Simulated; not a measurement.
## Phonon-limited resistivity of AlVZn in the AlB2 type

Wanted: the electron–phonon coupling λ, α²F(ω) and the phonon-limited resistivity of AlVZn in the AlB2 type, on meshes from cheap to dear.

Program: an electronic-structure code. Level of theory: DFT PBE, scalar-relativistic, plane waves, PAW; PAW set soft_1. Results are calculated unless marked as measured.

The structure was built from a prototype and need not be the compound's stable phase.

## Step 1: The structure

The structure is hexagonal, space group P-6m2 (No. 187). The conventional cell has a = 3.685 Å, b = 3.685 Å, c = 3.869 Å, α = 90.00°, β = 90.00°, γ = 120.00°. Nearest to V lie 6 Al at 2.88 Å and 6 Zn at 2.88 Å. Nearest to Al lie 3 Zn at 2.13 Å and 6 V at 2.88 Å. Nearest to Zn lie 3 Al at 2.13 Å and 6 V at 2.88 Å. Farther neighbours are not listed.

## Step 2: Rough relaxation

The start is far from rest, so a relaxation with loose thresholds does the first part.

Contents of input.yaml:

```yaml
crystal:
  lattice:
    - [3.68508, 0.0, 0.0]
    - [-1.84254, 3.19138, 0.0]
    - [0.0, 0.0, 3.86934]
  atoms:
    - { symbol: V, position: [0.0, 0.0, 0.0] }
    - { symbol: Al, position: [0.33333333, 0.66666667, 0.5] }
    - { symbol: Zn, position: [0.66666667, 0.33333333, 0.5] }
kpoints:
  mp_grid: { grid: [6, 6, 6] }
hamiltonian:
  xc: pbe
  pseudopotentials: { kind: paw, paw: { folder: soft_1 } }
scf:
  occupations: { method: gaussian, width: 0.1 }
output:
  forces: true
  stress: true
  eigenvalues: true
relax:
  adjacent_minimum: "off"
  f_tol: 0.05
  max_steps: 80
  cell: { stress_tol: 0.5 }
```

The run is started by

```bash
dft run input.yaml --threads 4 --pin off --max-ram 12288MiB --backend cpu --events-out ev --progress --plain --runs-dir out
```

Numbers of over 12 decimals in the logs are rounded to 6 here.

Log:

```text
The last accepted step is kept in <dir> (removed where the run ends without a failure and the disk answers)
Engine: dft, x86_64-unknown-linux-gnu
Pseudopotentials: kind: paw
Pseudopotential: V, paw, valence charge 13, recommended cutoff 420 eV (normal), soft_1/V.paw
Pseudopotential: Al, paw, valence charge 3, recommended cutoff 420 eV (normal), soft_1/Al.paw
Pseudopotential: Zn, paw, valence charge 12, recommended cutoff 420 eV (normal), soft_1/Zn.paw
Functional definition: PBE
  parameter kappa = 0.804
  parameter beta = 0.066725
  exchange = pbe_x(kappa = kappa, mu = beta*pi^2/3)
  correlation = pbe_c(beta = beta)
Crystal: 3 atoms, lattice volume = 45.505 Å³
Basis set: ecut = 420 eV, 877 PW (Γ), exchange–correlation on 50×50×54 points (8 copies of the dense FFT grid, shifted against one another)
Bands: 18, of which v1, the nominal top of the filled ones, is band 14 counted from 1 (13 counted from 0)
Symmetry: 12 space group operations
Space group: P-6m2 (ITA 187), of the structure as read, at distance tolerance 3.6e-5 Å
k-points: 28 of 216 (time reversal used)
Non-local potential: V, projectors of the file, l = 0: 3, l = 1: 2, l = 2: 3, l = 3: 1
Non-local potential: Al, projectors of the file, l = 0: 2, l = 1: 2, l = 2: 1
Non-local potential: Zn, projectors of the file, l = 0: 2, l = 1: 2, l = 2: 3, l = 3: 1
PAW form: soft (Blöchl's): semilocal exchange-correlation on the pseudo side does not see the compensation charge
PAW one-centre angular grid: V, 590 points (default); XC on 64 Gauss nodes
PAW one-centre angular grid: Al, 110 points (default); XC on 64 Gauss nodes
PAW one-centre angular grid: Zn, 590 points (default); XC on 64 Gauss nodes
Initial density: superposition of atomic densities (chi_scale 0.1, normalization cell, long waves kept (reshape's long-wave potential 0.00 eV rms))
Initial wavefunctions: pseudopotential atomic-orbital guess
Functional: x = pbe(κ = 0.804, μ = 0.219515), c = pbe(β = 0.066725)
SCF iter   1: F=—  HF=-6767.638434 eV  |F-HF|=—  |Δ(HF+E_count)|=         —  Δρ=9.21e-2  dr2=2.78e0  ethr=3.10e-3  ⟨swp⟩=5.1  Hψ=2548  notcnv=0
preconditioner: auto → none  [metal: Δε(μ)=0.064 eV  Ē_g=6.297 eV  σ=0.100 eV  W_gap=0.34  n_scr=8 (ndim 8)  ℏωp=24.6 eV  f_vac=0.000  D(μ)=1.90/eV (n_scr^D=20)  sad-step TF]
SCF iter   2: F=—  HF=-6767.027791 eV  |F-HF|=—  |Δ(HF+E_count)|=   6.11e-1  Δρ=2.55e-2  dr2=2.65e-1  ethr=3.10e-3  ⟨swp⟩=2.0  Hψ=1113  notcnv=0
SCF iter   3: F=—  HF=-6766.927281 eV  |F-HF|=—  |Δ(HF+E_count)|=   1.01e-1  Δρ=1.15e-2  dr2=5.11e-2  ethr=9.45e-4  ⟨swp⟩=2.1  Hψ=1110  notcnv=0
SCF iter   4: F=—  HF=-6766.922731 eV  |F-HF|=—  |Δ(HF+E_count)|=   4.55e-3  Δρ=3.23e-3  dr2=1.83e-3  ethr=1.83e-4  ⟨swp⟩=2.0  Hψ=839  notcnv=0
SCF iter   5: F=—  HF=-6766.924776 eV  |F-HF|=—  |Δ(HF+E_count)|=   2.05e-3  Δρ=1.27e-3  dr2=5.22e-4  ethr=6.52e-6  ⟨swp⟩=2.0  Hψ=916  notcnv=0
SCF iter   6: F=—  HF=-6766.924657 eV  |F-HF|=—  |Δ(HF+E_count)|=   1.19e-4  Δρ=1.20e-4  dr2=1.01e-5  ethr=1.86e-6  ⟨swp⟩=2.0  Hψ=771  notcnv=0
SCF iter   7: F=—  HF=-6766.924709 eV  |F-HF|=—  |Δ(HF+E_count)|=   5.16e-5  Δρ=3.52e-5  dr2=2.20e-7  ethr=3.60e-8  ⟨swp⟩=2.0  Hψ=698  notcnv=0
SCF iter   8: F=-6766.924709 eV  HF=-6766.924709 eV  |F-HF|=5.43e-8  |Δ(HF+E_count)|=   1.19e-7  Δρ=1.68e-5  dr2=8.15e-8  ethr=3.57e-10  ⟨swp⟩=5.5  Hψ=2165  notcnv=0
SCF 1 converged in 8 iterations: F = -6766.924709 eV  dr2 = 8.15e-8
  greatest PAW one-centre occupation: 0.999 electrons in one spin orbital (limit 2), on the V atom at site 0 (counted from 0), in its partial waves of l = 0
relax step   1: F+E_penalty+E_count = -6766.92470877 eV  Δ(F+E_penalty+E_count) = +0.000e0 eV  max|allowed force component| = 1.388e-16 eV/Å  Δτ_max = 0.0000 Å  P = +10.369 GPa  Ω = 45.505 Å³  (8 SCF iters, dr2 threshold 1.00e-7 eV, accepted)
Crystal: 3 atoms, lattice volume = 45.923 Å³
Basis set: ecut = 420 eV, 889 PW (Γ), exchange–correlation on 50×50×54 points (8 copies of the dense FFT grid, shifted against one another)
Initial density: handed on by an earlier stage of this run
Initial wavefunctions: those handed on with the density
iter 1 solved again at ethr=9.66e-5 eV; its pass at ethr=3.10e-3 eV (dr2=2.70e-2 eV) is discarded
SCF iter   1: F=—  HF=-6767.594943 eV  |F-HF|=—  |Δ(HF+E_count)|=         —  Δρ=7.46e-3  dr2=2.74e-2  ethr=9.66e-5  ⟨swp⟩=1.0  Hψ=3251  notcnv=0
preconditioner: auto → none  [insulator: Δε(μ)=0.098 eV  Ē_g=7.025 eV  σ=0.100 eV  W_gap=0.50  n_scr=8 (ndim 8)  ℏωp=24.5 eV  f_vac=0.000  D(μ)=2.33/eV (n_scr^D=20)  ε∞_Penn≈13.2]
SCF iter   2: F=—  HF=-6767.591207 eV  |F-HF|=—  |Δ(HF+E_count)|=   3.74e-3  Δρ=2.73e-3  dr2=3.75e-3  ethr=9.66e-5  ⟨swp⟩=2.5  Hψ=778  notcnv=0
SCF iter   3: F=—  HF=-6767.591194 eV  |F-HF|=—  |Δ(HF+E_count)|=   1.31e-5  Δρ=1.64e-3  dr2=6.68e-4  ethr=1.34e-5  ⟨swp⟩=2.0  Hψ=768  notcnv=0
SCF iter   4: F=—  HF=-6767.591006 eV  |F-HF|=—  |Δ(HF+E_count)|=   1.88e-4  Δρ=4.17e-4  dr2=3.20e-5  ethr=2.38e-6  ⟨swp⟩=2.0  Hψ=679  notcnv=0
SCF iter   5: F=—  HF=-6767.591057 eV  |F-HF|=—  |Δ(HF+E_count)|=   5.08e-5  Δρ=1.01e-4  dr2=1.83e-6  ethr=1.14e-7  ⟨swp⟩=2.0  Hψ=754  notcnv=0
SCF iter   6: F=-6767.591058 eV  HF=-6767.591058 eV  |F-HF|=5.87e-8  |Δ(HF+E_count)|=   1.21e-6  Δρ=1.52e-5  dr2=8.38e-8  ethr=1.07e-9  ⟨swp⟩=7.0  Hψ=2596  notcnv=0
SCF 2 converged in 6 iterations: F = -6767.591058 eV  dr2 = 8.38e-8
relax step   2: F+E_penalty+E_count = -6767.59105811 eV  Δ(F+E_penalty+E_count) = -6.663e-1 eV  max|allowed force component| = 1.234e-17 eV/Å  Δτ_max = 0.0000 Å  P = +4.963 GPa  Ω = 45.923 Å³  energy of the carried Pulay correction = -1.656e-4 eV  (6 SCF iters, dr2 threshold 3.00e-7 eV, accepted)
Crystal: 3 atoms, lattice volume = 45.654 Å³
Basis set: ecut = 420 eV, 887 PW (Γ), exchange–correlation on 50×50×54 points (8 copies of the dense FFT grid, shifted against one another)
iter 1 solved again at ethr=8.78e-5 eV; its pass at ethr=3.10e-3 eV (dr2=2.46e-2 eV) is discarded
SCF iter   1: F=—  HF=-6768.046684 eV  |F-HF|=—  |Δ(HF+E_count)|=         —  Δρ=7.20e-3  dr2=2.48e-2  ethr=8.78e-5  ⟨swp⟩=1.2  Hψ=3411  notcnv=0
preconditioner: auto → none  [metal: Δε(μ)=0.053 eV  Ē_g=6.990 eV  σ=0.100 eV  W_gap=0.27  n_scr=8 (ndim 8)  ℏωp=24.6 eV  f_vac=0.000  D(μ)=2.43/eV (n_scr^D=20)]
SCF iter   2: F=—  HF=-6768.042110 eV  |F-HF|=—  |Δ(HF+E_count)|=   4.57e-3  Δρ=2.28e-3  dr2=2.08e-3  ethr=8.78e-5  ⟨swp⟩=1.9  Hψ=616  notcnv=0
SCF iter   3: F=—  HF=-6768.042153 eV  |F-HF|=—  |Δ(HF+E_count)|=   4.30e-5  Δρ=8.37e-4  dr2=1.22e-4  ethr=7.42e-6  ⟨swp⟩=2.6  Hψ=777  notcnv=0
SCF iter   4: F=—  HF=-6768.042206 eV  |F-HF|=—  |Δ(HF+E_count)|=   5.29e-5  Δρ=5.34e-4  dr2=6.94e-5  ethr=4.37e-7  ⟨swp⟩=2.8  Hψ=965  notcnv=0
SCF iter   5: F=—  HF=-6768.042189 eV  |F-HF|=—  |Δ(HF+E_count)|=   1.70e-5  Δρ=9.86e-5  dr2=1.45e-6  ethr=2.48e-7  ⟨swp⟩=2.2  Hψ=719  notcnv=0
SCF iter   6: F=-6768.042190 eV  HF=-6768.042190 eV  |F-HF|=1.03e-7  |Δ(HF+E_count)|=   9.96e-7  Δρ=1.26e-5  dr2=8.72e-8  ethr=1.07e-9  ⟨swp⟩=7.4  Hψ=2679  notcnv=0
SCF 3 converged in 6 iterations: F = -6768.042190 eV  dr2 = 8.72e-8
relax step   3: F+E_penalty+E_count = -6768.04218970 eV  Δ(F+E_penalty+E_count) = -4.511e-1 eV  max|allowed force component| = 5.551e-17 eV/Å  Δτ_max = 0.0000 Å  P = +2.271 GPa  Ω = 45.654 Å³  energy of the carried Pulay correction = -3.368e-5 eV  (6 SCF iters, dr2 threshold 3.00e-7 eV, accepted)
[... from here on, the SCF cycles and remarks between the steps are left out ...]
relax step   4: F+E_penalty+E_count = -6768.38642146 eV  Δ(F+E_penalty+E_count) = -3.442e-1 eV  max|allowed force component| = 1.295e-16 eV/Å  Δτ_max = 0.0000 Å  P = +1.365 GPa  Ω = 44.885 Å³  energy of the carried Pulay correction = +3.196e-4 eV  (6 SCF iters, dr2 threshold 3.00e-7 eV, accepted)
relax step   5: F+E_penalty+E_count = -6768.69448744 eV  Δ(F+E_penalty+E_count) = -3.081e-1 eV  max|allowed force component| = 1.326e-16 eV/Å  Δτ_max = 0.0000 Å  P = +1.327 GPa  Ω = 43.871 Å³  energy of the carried Pulay correction = +7.900e-4 eV  (6 SCF iters, dr2 threshold 3.00e-7 eV, accepted)
relax step   6: F+E_penalty+E_count = -6768.91714675 eV  Δ(F+E_penalty+E_count) = -2.227e-1 eV  max|allowed force component| = 1.295e-16 eV/Å  Δτ_max = 0.0000 Å  P = +2.144 GPa  Ω = 42.827 Å³  energy of the carried Pulay correction = +1.284e-3 eV  (6 SCF iters, dr2 threshold 3.00e-7 eV, accepted)
relax step   7: F+E_penalty+E_count = -6769.02342975 eV  Δ(F+E_penalty+E_count) = -1.063e-1 eV  max|allowed force component| = 4.472e-17 eV/Å  Δτ_max = 0.0000 Å  P = +2.298 GPa  Ω = 42.227 Å³  energy of the carried Pulay correction = +1.581e-3 eV  (6 SCF iters, dr2 threshold 3.00e-7 eV, accepted)
relax step   8: F+E_penalty+E_count = -6769.02725435 eV  Δ(F+E_penalty+E_count) = -3.825e-3 eV  max|allowed force component| = 7.247e-17 eV/Å  Δτ_max = 0.0000 Å  P = -0.826 GPa  Ω = 43.183 Å³  energy of the carried Pulay correction = +1.134e-3 eV  (6 SCF iters, dr2 threshold 3.00e-7 eV, accepted)
relax step   9: F+E_penalty+E_count = -6769.02805511 eV  Δ(F+E_penalty+E_count) = -8.008e-4 eV  max|allowed force component| = 7.633e-17 eV/Å  Δτ_max = 0.0000 Å  P = +0.023 GPa  Ω = 42.914 Å³  energy of the carried Pulay correction = +1.259e-3 eV  (6 SCF iters, dr2 threshold 3.00e-7 eV, accepted)
relax step  10: F+E_penalty+E_count = -6769.05411345 eV  Δ(F+E_penalty+E_count) = -2.606e-2 eV  max|allowed force component| = 7.633e-17 eV/Å  Δτ_max = 0.0000 Å  P = +1.036 GPa  Ω = 42.914 Å³  stress off target by 1.53e0 GPa  SCF on the basis re-selected at this cell (its energy is not comparable with the rows above)  (7 SCF iters)
relax step  11: F+E_penalty+E_count = -6769.05612192 eV  Δ(F+E_penalty+E_count) = -2.008e-3 eV  max|allowed force component| = 4.318e-17 eV/Å  Δτ_max = 0.0000 Å  P = +0.125 GPa  Ω = 43.208 Å³  energy of the carried Pulay correction = -1.864e-4 eV  (6 SCF iters, dr2 threshold 3.00e-7 eV, accepted)
iter 1 solved again at ethr=4.19e-7 eV; its pass at ethr=3.10e-3 eV (dr2=1.17e-4 eV) is discarded
SCF iter   1: F=—  HF=-6769.056242 eV  |F-HF|=—  |Δ(HF+E_count)|=         —  Δρ=2.30e-4  dr2=4.99e-7  ethr=4.19e-7  ⟨swp⟩=3.0  Hψ=3781  notcnv=0
preconditioner: auto → none  [metal: Δε(μ)=0.038 eV  Ē_g=7.088 eV  σ=0.100 eV  W_gap=0.21  n_scr=8 (ndim 8)  ℏωp=25.3 eV  f_vac=0.000  D(μ)=4.86/eV (n_scr^D=68)]
SCF iter   2: F=—  HF=-6769.056279 eV  |F-HF|=—  |Δ(HF+E_count)|=   3.74e-5  Δρ=1.16e-4  dr2=1.61e-7  ethr=1.78e-9  ⟨swp⟩=2.4  Hψ=765  notcnv=0
SCF iter   3: F=—  HF=-6769.056292 eV  |F-HF|=—  |Δ(HF+E_count)|=   1.28e-5  Δρ=2.04e-5  dr2=9.14e-8  ethr=5.75e-10  ⟨swp⟩=2.0  Hψ=701  notcnv=0
iter 4 did not close the SCF: its close was put off for the readings that it lacked (scf_convergence_deferred on its scf_iter line)
SCF iter   4: F=-6769.056292 eV  HF=-6769.056292 eV  |F-HF|=2.18e-9  |Δ(HF+E_count)|=   2.21e-8  Δρ=1.58e-6  dr2=8.84e-11  ethr=3.27e-10  ⟨swp⟩=2.0  Hψ=701  notcnv=0
iter 5 did not close the SCF: its close was put off for the readings that it lacked (scf_convergence_deferred on its scf_iter line)
SCF iter   5: F=-6769.056292 eV  HF=-6769.056292 eV  |F-HF|=1.00e-11  |Δ(HF+E_count)|=   2.09e-9  Δρ=2.39e-7  dr2=1.07e-11  ethr=1.00e-12  ⟨swp⟩=2.2  Hψ=867  notcnv=0
SCF iter   6: F=-6769.056292 eV  HF=-6769.056292 eV  |F-HF|=9.09e-13  |Δ(HF+E_count)|=  1.36e-11  Δρ=5.99e-8  dr2=9.01e-13  ethr=1.00e-12  ⟨swp⟩=1.3  Hψ=1172  notcnv=0
SCF 12 converged in 6 iterations: F = -6769.056292 eV  dr2 = 9.01e-13
relax step  12: F+E_penalty+E_count = -6769.05629232 eV  Δ(F+E_penalty+E_count) = -1.704e-4 eV  max|allowed force component| = 4.009e-17 eV/Å  Δτ_max = 0.0000 Å  P = +0.125 GPa  Ω = 43.208 Å³  stress off target by 1.50e-1 GPa  SCF on the basis re-selected at this cell (its energy is not comparable with the rows above)  (6 SCF iters)
basis re-selected at this cell: Δ(F+E_penalty+E_count) = -1.704e-4 eV, ΔP = +0.001 GPa vs the last step (what re-selecting the basis moved, of the pressure what is left beyond the Pulay correction that the steps carried, after the strain that the cell walked since its last selection, with what the two solves' SCF thresholds leave and, on support functions, any second-order correction that the steps lacked; it is no m [...]
SCF converged after 6 iterations
Free energy (F): -6769.056292 eV
Harris-Foulkes:  -6769.056292 eV  (|F-HF|=9.09e-13)
Internal energy: -6769.031991 eV  (E = F + TS)
E sigma→0 (E₀):  -6769.044142 eV
Entropy (-TS):   -0.024301 eV (-8.100 meV/atom)
Fermi energy:    12.097320 eV
--- Per-component energies (eV) ---
  E_band       = -123.401951
  E_kinetic    = 467.479504
  E_local      = -3224.440747  (includes V_loc(G=0)·N_el)
  E_nonlocal   = 907.043054
  E_hartree    = 1292.816326
  E_xc         = -232.321446
  E_vxc        = -227.255575  (∫ρ·V_xc dr)
  E_paw        = -3490.226136  (= ΣΔE_a)
  E_vpaw       = -631.861744  (= ΣTr[D̂ρ^β])
  E_aug_tail   = 0.000885  (compensation charges beyond the density's cutoff)
  E_ewald      = -2489.383432
  E_smearing   = -0.024301  (= −TS)
  E_closure    = -0.000000  (closes the sum)
  Σ components = -6769.056292   (vs F -6769.056292, Δ=0.00e0)
--- Forces (eV/Å), atoms counted from 1 ---
  atom   1  V     -0.00000000    -0.00000000     0.00000000
  atom   2  Al     0.00000000    -0.00000000    -0.00000000
  atom   3  Zn     0.00000000     0.00000000     0.00000000
  max |Σ_I F_I| component: 9.25e-18 eV/Å
--- Stress (GPa, compression-positive) ---
        0.149773      -0.000000      -0.000000
        0.000000       0.149773       0.000000
       -0.000000       0.000000       0.076922
  P = ⅓ Tr σ = 0.1255 GPa (1.255 kbar)
--- Band table (eV; the first three rows and the last of 28) ---
  k-point 0: bands = [... 10 lower, 9.6712, 9.6712, 10.7067, 13.2358, 13.5408, 13.5408, 14.0590, 14.0590]
  k-point 1: bands = [... 10 lower, 10.1294, 10.1294, 11.0891, 12.2845, 12.2845, 13.6401, 15.6533, 15.6533]
  k-point 2: bands = [... 10 lower, 10.2640, 11.2038, 11.2038, 11.3246, 11.3246, 14.5641, 15.2574, 15.7223]
  k-point 27: bands = [... 10 lower, 8.5534, 9.7655, 10.3595, 10.9969, 12.6400, 13.2523, 13.6410, 14.3956]
--- Relaxed structure (10 steps of the walk, 10 accepted, 2 SCFs on fresh bases) ---
  F+E_penalty+E_count = -6769.05629232 eV   max|allowed force component| = 4.009e-17 eV/Å   (the final SCF, on the basis selected at the relaxed cell)
  cell:  # Å, volume = 43.2076 Å³
    - [4.257824, 0.0, 0.0]
    - [-2.128912, 3.687384, 0.0]
    - [0.0, 0.0, 2.752039]
  atoms:
    - { symbol: V, position: [0, 0, 0.0] }
    - { symbol: Al, position: [0.333333, 0.666667, 0.500000] }
    - { symbol: Zn, position: [0.666667, 0.333333, 0.500000] }
```

Run time: 6.8 s. Hardware: 4 threads of AMD EPYC 9R14 (Zen 4), shared host; peak memory 0.52 GiB; 23 s of CPU time.

This run has no spin polarisation, although V can carry a moment.

Step by step:

```tsv
step	energy less that of the first step (eV)	largest force component (eV/Å)	pressure (GPa)	volume (Å³)
1	0.0000	0.0000	10.37	45.51
2	-0.6663	0.0000	4.96	45.92
3	-1.1175	0.0000	2.27	45.65
4	-1.4617	0.0000	1.36	44.89
5	-1.7698	0.0000	1.33	43.87
6	-1.9924	0.0000	2.14	42.83
7	-2.0987	0.0000	2.30	42.23
8	-2.1025	0.0000	-0.83	43.18
9	-2.1033	0.0000	0.02	42.91
10*	-2.1294	0.0000	1.04	42.91
11	-2.1314	0.0000	0.12	43.21
12*	-2.1316	0.0000	0.13	43.21
```

Relaxation steps marked * repeat the geometry before them on a plane-wave basis chosen anew for their cell, so energy and pressure can jump there.

The run keeps the 12 symmetry operations that it works with, so distortions that break them were not tested.

```tsv
cell as run	before	after	change
a (Å)	3.685	4.258	+15.5 %
b (Å)	3.685	4.258	+15.5 %
c (Å)	3.869	2.752	-28.9 %
volume (Å³/atom)	15.17	14.40	-5.0 %
```

Final coordinates:

```xyz
3
Lattice="4.2578 0.0000 0.0000 -2.1289 3.6874 0.0000 0.0000 0.0000 2.7520" Properties=species:S:1:pos:R:3 pbc="T T T"
V     0.0000    0.0000    0.0000
Al    0.0000    2.4583    1.3760
Zn    2.1289    1.2291    1.3760
```

Numbers from this step:

```
pressure          : 0.1255 GPa
volume per atom   : 14.40 Å³/atom
metallic on mesh  : yes
gap on the k-mesh : 0 eV
```

The largest force is now zero by symmetry and the largest stress component 0.15 GPa.

## Step 3: Relaxation

Lattice constant and positions set the bands and the force constants, so the cell is relaxed first.

input.yaml, the sections that differ from step 2:

```yaml
crystal:
  lattice:
    - [4.2578244295, 0.0, 0.0]
    - [-2.1289122148, 3.6873841208, 0.0]
    - [0.0, 0.0, 2.7520385378]
  atoms:
    - { symbol: V, position: [0.0, 0.0, 0.0] }
    - { symbol: Al, position: [0.3333333333, 0.6666666667, 0.5] }
    - { symbol: Zn, position: [0.6666666667, 0.3333333333, 0.5] }
kpoints:
  mp_grid: { grid: [9, 9, 10] }
relax:
  adjacent_minimum: "off"
  f_tol: 0.005
  max_steps: 80
  cell: { stress_tol: 0.05 }
# hamiltonian, scf, output: as in step 2
```

Log:

```text
[the first part of the log is left out]
  E_vxc        = -227.250808  (∫ρ·V_xc dr)
  E_paw        = -3490.270668  (= ΣΔE_a)
  E_vpaw       = -631.943392  (= ΣTr[D̂ρ^β])
  E_aug_tail   = 0.000833  (compensation charges beyond the density's cutoff)
  E_ewald      = -2489.769377
  E_smearing   = -0.019735  (= −TS)
  E_closure    = -0.000000  (closes the sum)
  Σ components = -6769.068365   (vs F -6769.068365, Δ=0.00e0)
[...]
--- Stress (GPa, compression-positive) ---
        0.028074       0.000000      -0.000000
        0.000000       0.028074       0.000000
       -0.000000       0.000000       0.017983
  P = ⅓ Tr σ = 0.0247 GPa (0.247 kbar)
--- Band table (eV; the first three rows and the last of 72) ---
[...]
--- Relaxed structure (3 steps of the walk, 3 accepted, 1 SCFs on fresh bases) ---
[...]
cell:  # Å, volume = 43.2130 Å³
    - [4.252821, 2.8833564534551375e-11, 0.0]
    - [-2.126410, 3.683051, 0.0]
    - [0.0, 0.0, 2.758860]
  atoms:
    - { symbol: V, position: [0, 0, 0.0] }
    - { symbol: Al, position: [0.333333, 0.666667, 0.5] }
    - { symbol: Zn, position: [0.666667, 0.333333, 0.5] }
```

Wall time 4.3 s (4 threads); peak memory 0.56 GiB; 16 s of CPU time.

The steps of the relaxation:

```tsv
step	energy less that of the first step (eV)	largest force component (eV/Å)	pressure (GPa)	volume (Å³)
1	0.0000	0.0000	0.03	43.21
2	-0.0002	0.0000	-0.09	43.25
3	-0.0002	0.0000	0.02	43.21
4	-0.0002	0.0000	0.02	43.21
```

The log counts 1 steps on a newly chosen plane-wave basis, not all of them marked here; energy and pressure can jump at such steps.

```tsv
conventional cell, symmetrised	before	after	change
a (Å)	4.258	4.253	-0.1 %
b (Å)	4.258	4.253	-0.1 %
c (Å)	2.752	2.759	+0.2 %
volume (Å³/atom)	14.40	14.40	+0.0 %
```

The relaxed structure:

```xyz
3
Lattice="4.2528 0.0000 0.0000 -2.1264 3.6831 0.0000 0.0000 0.0000 2.7589" Properties=species:S:1:pos:R:3 pbc="T T T"
V     0.0000    0.0000    0.0000
Al    0.0000    2.4554    1.3794
Zn    2.1264    1.2277    1.3794
```

This step gave:

```
pressure : 0.02471 GPa
```

The largest force is now zero by symmetry and the largest stress component 0.028 GPa.

(Part 1 of 4 ends here.)

[Logs are printed without paths, hosts, clocks, repeated set-up lines and the standing remarks that a program may print on its own settings, such as how far it seeks lower states.]

[Hosts, paths, dates, database ids (printed as entryN), source tags and the programs' standing remarks are cut or masked in the printed files.]
